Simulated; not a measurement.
# Thickness series of a Mo/GaN/ZrN junction, part 6 of 6

Wanted: T(E), the conductance and its decay constant for Mo/GaN/ZrN. The lower electrode is Mo bcc(001), the upper one ZrN rock salt(001); the barrier is GaN zinc blende(001) (Ga and N faces). In the first transport cell, after relaxation, the nearest pair of electrode and barrier is Mo–Ga at 2.81 Å, at a slant, at the lower face and Zr–N at 2.22 Å, at a slant, at the upper one. All share a net of side 3.184 Å, which strains the lower electrode by +1.1 %, the upper one by -2.1 % and the barrier by -1.0 %, against typed lattice constants near PBE's. The first steps treat the bulk electrodes alone.

PBE DFT, plane waves, PAW files (the session's first sound run).

So far, transmission at the Fermi level (a spin, zone mean): step 5 (transmission over a wide range of energy) 0.00561; step 6 (conductance on a fine mesh, atomic planes in the barrier 4, gap between the …) 0.0240; step 7 (conductance on a fine mesh, atomic planes in the barrier 6, gap between the …) 0.0176; step 8 (conductance on a fine mesh, 43 atoms) 0.0105.

**10. Conductance on a fine mesh, 47 atoms**

Level of this step: PBE DFT, plane waves, PAW files; ballistic transmission by layer matching between semi-infinite leads.

System of this step: Mo/GaN/ZrN. The cell holds 47 atoms: 11 Mo, 6 Ga, 18 N and 12 Zr. Cell: a = 3.184 Å, b = 3.184 Å, c = 71.428 Å, α = 90.0°, β = 90.0°, γ = 90.0°. Regions: left electrode, 11 atoms (11 Mo); barrier, 12 atoms (6 Ga and 6 N); right electrode, 24 atoms (12 N and 12 Zr). Vacuum lies along c.

Barrier layers are added or taken out in the middle, and the relaxed faces stay.

input.yaml

```yaml
crystal:
  lattice:
    - [3.184, 0.0, 0.0]
    - [0.0, 3.184, 0.0]
    - [0.0, 0.0, 71.4275307829]
  atoms:
    - { symbol: Mo, position: [0.0, 0.0, 0.0980014278] }
    - { symbol: Mo, position: [0.5, 0.5, 0.1200116834] }
    - { symbol: Mo, position: [0.0, 0.0, 0.1420219391] }
    - { symbol: Mo, position: [0.5, 0.5, 0.1640321947] }
    - { symbol: Mo, position: [0.0, 0.0, 0.1860424504] }
    - { symbol: Mo, position: [0.5, 0.5, 0.2080527061] }
    - { symbol: Mo, position: [0.0, 0.0, 0.2300629617] }
    - { symbol: Mo, position: [0.5, 0.5, 0.2520732174] }
    - { symbol: Mo, position: [0.0, 0.0, 0.274083473] }
    - { symbol: Mo, position: [0.5, 0.5, 0.2960937287] }
    - { symbol: Mo, position: [0.0, 0.0, 0.3156524898] }
    - { symbol: Ga, position: [0.5, 0.5, 0.3392501703] }
    - { symbol: "N", position: [0.0, 0.5, 0.3563134127] }
    - { symbol: Ga, position: [0.0, 0.0, 0.3724765192] }
    - { symbol: "N", position: [0.5, 0.0, 0.388495802] }
    - { symbol: Ga, position: [0.5, 0.5, 0.4046983876] }
    - { symbol: "N", position: [0.0, 0.5, 0.4206398031] }
    - { symbol: Ga, position: [0.0, 0.0, 0.4368423887] }
    - { symbol: "N", position: [0.5, 0.0, 0.4527838041] }
    - { symbol: Ga, position: [0.5, 0.5, 0.4689863897] }
    - { symbol: "N", position: [0.0, 0.5, 0.4849278051] }
    - { symbol: Ga, position: [0.0, 0.0, 0.5012045541] }
    - { symbol: "N", position: [0.5, 0.0, 0.5171407764] }
    - { symbol: "N", position: [0.0, 0.0, 0.5476457369] }
    - { symbol: Zr, position: [0.5, 0.5, 0.5388880424] }
    - { symbol: "N", position: [0.5, 0.5, 0.5776157062] }
    - { symbol: Zr, position: [0.0, 0.0, 0.5776157062] }
    - { symbol: "N", position: [0.0, 0.0, 0.6100539928] }
    - { symbol: Zr, position: [0.5, 0.5, 0.6100539928] }
    - { symbol: "N", position: [0.5, 0.5, 0.6424922794] }
    - { symbol: Zr, position: [0.0, 0.0, 0.6424922794] }
    - { symbol: "N", position: [0.0, 0.0, 0.674930566] }
    - { symbol: Zr, position: [0.5, 0.5, 0.674930566] }
    - { symbol: "N", position: [0.5, 0.5, 0.7073688526] }
    - { symbol: Zr, position: [0.0, 0.0, 0.7073688526] }
    - { symbol: "N", position: [0.0, 0.0, 0.7398071392] }
    - { symbol: Zr, position: [0.5, 0.5, 0.7398071392] }
    - { symbol: "N", position: [0.5, 0.5, 0.7722454258] }
    - { symbol: Zr, position: [0.0, 0.0, 0.7722454258] }
    - { symbol: "N", position: [0.0, 0.0, 0.8046837124] }
    - { symbol: Zr, position: [0.5, 0.5, 0.8046837124] }
    - { symbol: "N", position: [0.5, 0.5, 0.837121999] }
    - { symbol: Zr, position: [0.0, 0.0, 0.837121999] }
    - { symbol: "N", position: [0.0, 0.0, 0.8695602856] }
    - { symbol: Zr, position: [0.5, 0.5, 0.8695602856] }
    - { symbol: "N", position: [0.5, 0.5, 0.9019985722] }
    - { symbol: Zr, position: [0.0, 0.0, 0.9019985722] }
kpoints:
  mp_grid: { grid: [8, 8, 1] }
scf:
  occupations: { method: fermi_dirac, width: 0.1 }
  max_iter: 150
hamiltonian:
  xc: pbe
output:
  transmission:
    kmesh: [26, 26]
    e_range: [-0.26, 0.27]
    de: 0.0375
    leads: [[4, 5], [35, 37]]
```

Started as:

```console
> dft run input.yaml --threads 4 --pin off --max-ram 10240MiB --backend cpu --events-out ev --progress --plain --runs-dir out
```

Numbers of over 12 decimals in the logs are rounded to 6 here.

The program printed:

```text
Engine: dft, aarch64-unknown-linux-gnu
Pseudopotentials: kind: paw
Pseudopotential: Mo, paw, valence charge 14, recommended cutoff 420 eV (normal), Mo.paw
Pseudopotential: Ga, paw, valence charge 13, recommended cutoff 420 eV (normal), Ga.paw
Pseudopotential: N, paw, valence charge 5, recommended cutoff 420 eV (normal), N.paw
Pseudopotential: Zr, paw, valence charge 12, recommended cutoff 420 eV (normal), Zr.paw
Functional definition: PBE
  parameter kappa = 0.804
  parameter beta = 0.066725
  exchange = pbe_x(kappa = kappa, mu = beta*pi^2/3)
  correlation = pbe_c(beta = beta)
Crystal: 47 atoms, lattice volume = 724.122 Å³
Basis set: ecut = 420 eV, 14223 PW (Γ)
Bands: 280, of which v1, the nominal top of the filled ones, is band 233 counted from 1 (232 counted from 0)
Symmetry: 4 space group operations
Space group: Pmm2 (ITA 25), of the structure as read, at distance tolerance 9.0e-5 Å
k-points: 25 of 64
Non-local potential: Mo, projectors of the file, l = 0: 3, l = 1: 2, l = 2: 2, l = 3: 1
Non-local potential: Ga, projectors of the file, l = 0: 2, l = 1: 2, l = 2: 3, l = 3: 1
Non-local potential: N, projectors of the file, l = 0: 2, l = 1: 2, l = 2: 1
Non-local potential: Zr, projectors of the file, l = 0: 3, l = 1: 2, l = 2: 2, l = 3: 2
PAW form: soft (Blöchl's): semilocal exchange-correlation on the pseudo side does not see the compensation charge
PAW one-centre angular grid: Mo, 590 points (default); XC on 64 Gauss nodes
PAW one-centre angular grid: Ga, 590 points (default); XC on 64 Gauss nodes
PAW one-centre angular grid: N, 110 points (default); XC on 64 Gauss nodes
PAW one-centre angular grid: Zr, 590 points (default); XC on 64 Gauss nodes
Initial density: superposition of atomic densities (neutral atoms: chi_scale 0, normalization atom), corrected by the library's trained network
Initial wavefunctions: pseudopotential atomic-orbital guess
Functional: x = pbe(κ = 0.804, μ = 0.219515), c = pbe(β = 0.066725)
SCF iter   1: F=—  HF=-134374.939113 eV  |F-HF|=—  |Δ(HF+E_count)|=         —  Δρ=1.27e-2  dr2=2.70e2  ethr=1.77e-3  ⟨swp⟩=8.2  Hψ=28809  notcnv=0  defer=17
preconditioner: auto → LDOS  [metal: Δε(μ)=0.003 eV  Ē_g=13.355 eV  σ=0.100 eV  W_gap=0.01  n_scr=204 (ndim 8)  ℏωp=25.9 eV  f_vac=0.153  D(μ)=16.66/eV (n_scr^D=90)  β→1.0]
SCF iter   2: F=—  HF=-134374.346152 eV  |F-HF|=—  |Δ(HF+E_count)|=   5.93e-1  Δρ=5.00e-3  dr2=1.68e1  ethr=1.77e-3  ⟨swp⟩=2.6  Hψ=8473  notcnv=0  defer=28
SCF iter   3: F=—  HF=-134374.254559 eV  |F-HF|=—  |Δ(HF+E_count)|=   9.16e-2  Δρ=2.09e-3  dr2=7.13e-1  ethr=1.77e-3  ⟨swp⟩=2.2  Hψ=8085  notcnv=0  defer=30
SCF iter   4: F=—  HF=-134374.250235 eV  |F-HF|=—  |Δ(HF+E_count)|=   4.32e-3  Δρ=8.10e-4  dr2=2.97e-2  ethr=1.53e-4  ⟨swp⟩=1.9  Hψ=7618  notcnv=0  defer=39
SCF iter   5: F=—  HF=-134374.249287 eV  |F-HF|=—  |Δ(HF+E_count)|=   9.48e-4  Δρ=1.81e-4  dr2=5.32e-3  ethr=6.38e-6  ⟨swp⟩=2.2  Hψ=9572  notcnv=0  defer=31
SCF iter   6: F=—  HF=-134374.249303 eV  |F-HF|=—  |Δ(HF+E_count)|=   1.61e-5  Δρ=1.35e-4  dr2=7.20e-4  ethr=1.14e-6  ⟨swp⟩=2.1  Hψ=9169  notcnv=0  defer=31
SCF iter   7: F=—  HF=-134374.249260 eV  |F-HF|=—  |Δ(HF+E_count)|=   4.35e-5  Δρ=4.71e-5  dr2=9.99e-5  ethr=1.55e-7  ⟨swp⟩=2.7  Hψ=10118  notcnv=0  defer=30
SCF iter   8: F=—  HF=-134374.249770 eV  |F-HF|=—  |Δ(HF+E_count)|=   5.10e-4  Δρ=3.60e-5  dr2=2.93e-5  ethr=2.14e-8  ⟨swp⟩=2.8  Hψ=10808  notcnv=0  defer=30
SCF iter   9: F=—  HF=-134374.249770 eV  |F-HF|=—  |Δ(HF+E_count)|=   5.17e-7  Δρ=2.10e-5  dr2=1.11e-5  ethr=6.28e-9  ⟨swp⟩=3.0  Hψ=11454  notcnv=0  defer=30
SCF iter  10: F=—  HF=-134374.249769 eV  |F-HF|=—  |Δ(HF+E_count)|=   5.18e-7  Δρ=7.42e-6  dr2=2.23e-6  ethr=2.39e-9  ⟨swp⟩=2.4  Hψ=10387  notcnv=0  defer=30
```

Run time: 4.7 min. Hardware: 4 threads of Arm Neoverse V1, shared host; peak memory 5.9 GiB.

Residual by cycle:

cycle, log10 residual and a bar from the least value:
```
        1        2.4 ##############################
        2        1.2 ##########################
        3       -0.1 ####################
        4       -1.5 ###############
        5       -2.3 #############
        6       -3.1 #########
        7       -4.0 ######
        8       -4.5 ####
        9       -5.0 ###
       10       -5.7
```

The run was cut off at its time limit.

After 10 cycles the residual stands at 2.2e-6.

**11. Fit against thickness**

This step: Fit of the logarithm of the conductance against the barrier's thickness, from PBE DFT, plane waves, PAW files.

No new run: the logarithm is fitted against the thickness.

This step gave:

```
decay constant of the conductance : 0.19 Å⁻¹
r.m.s. misfit of ln G             : 0
```

From the end points alone, β = ln(1.76e+13 / 7.3e+12) / 4.60 Å = 0.88 / 4.60 Å = 0.19 Å⁻¹. One end point carries an error estimate of 132 %; a factor of 2.3 on it would move β by 0.18 Å⁻¹.

**12. Outcome**

```json
{"1/G at 7.07 Å gap": "0.0568 Ω um²", "1/G at 11.7 Å gap": "0.137 Ω um²", "decay constant β": "0.19 Å⁻¹"}
```

A fit of ln G against d gives β = 0.19 Å⁻¹, and step by step the slopes are 0.19 and 0.19 Å⁻¹. They agree within a fifth, so G falls as one exponential, by a factor of ten every 12 Å. At the Fermi level the layers of the barrier in the wide-window run (8 planes) hold from 0.0091 to 0.23 states an eV and atom. A semilocal functional narrows gaps, which tends to make the decay too slow. The program's largest error estimate on these conductances is 132 %, from the leads' potential steps, in the run that gave 7.3e12 S/m², so that value may be off by a large factor, and what is derived from it shares the doubt. In 3 of these 3 runs a lead's potential steps by more than 25 meV, which the program flags as too much. No spin-orbit coupling, phonons, disorder or image charges enter; the interfaces are ordered, one cell wide and lattice-matched by strain. Semilocal gaps are too small, which can bring a band edge of the barrier nearer to the Fermi level than it is.

[Logs are printed without paths, hosts, clocks, repeated set-up lines and the standing remarks that a program may print on its own settings, such as how far it seeks lower states.]

[Hosts, paths, dates, database ids (printed as entryN), source tags and the programs' standing remarks are cut or masked in the printed files.]
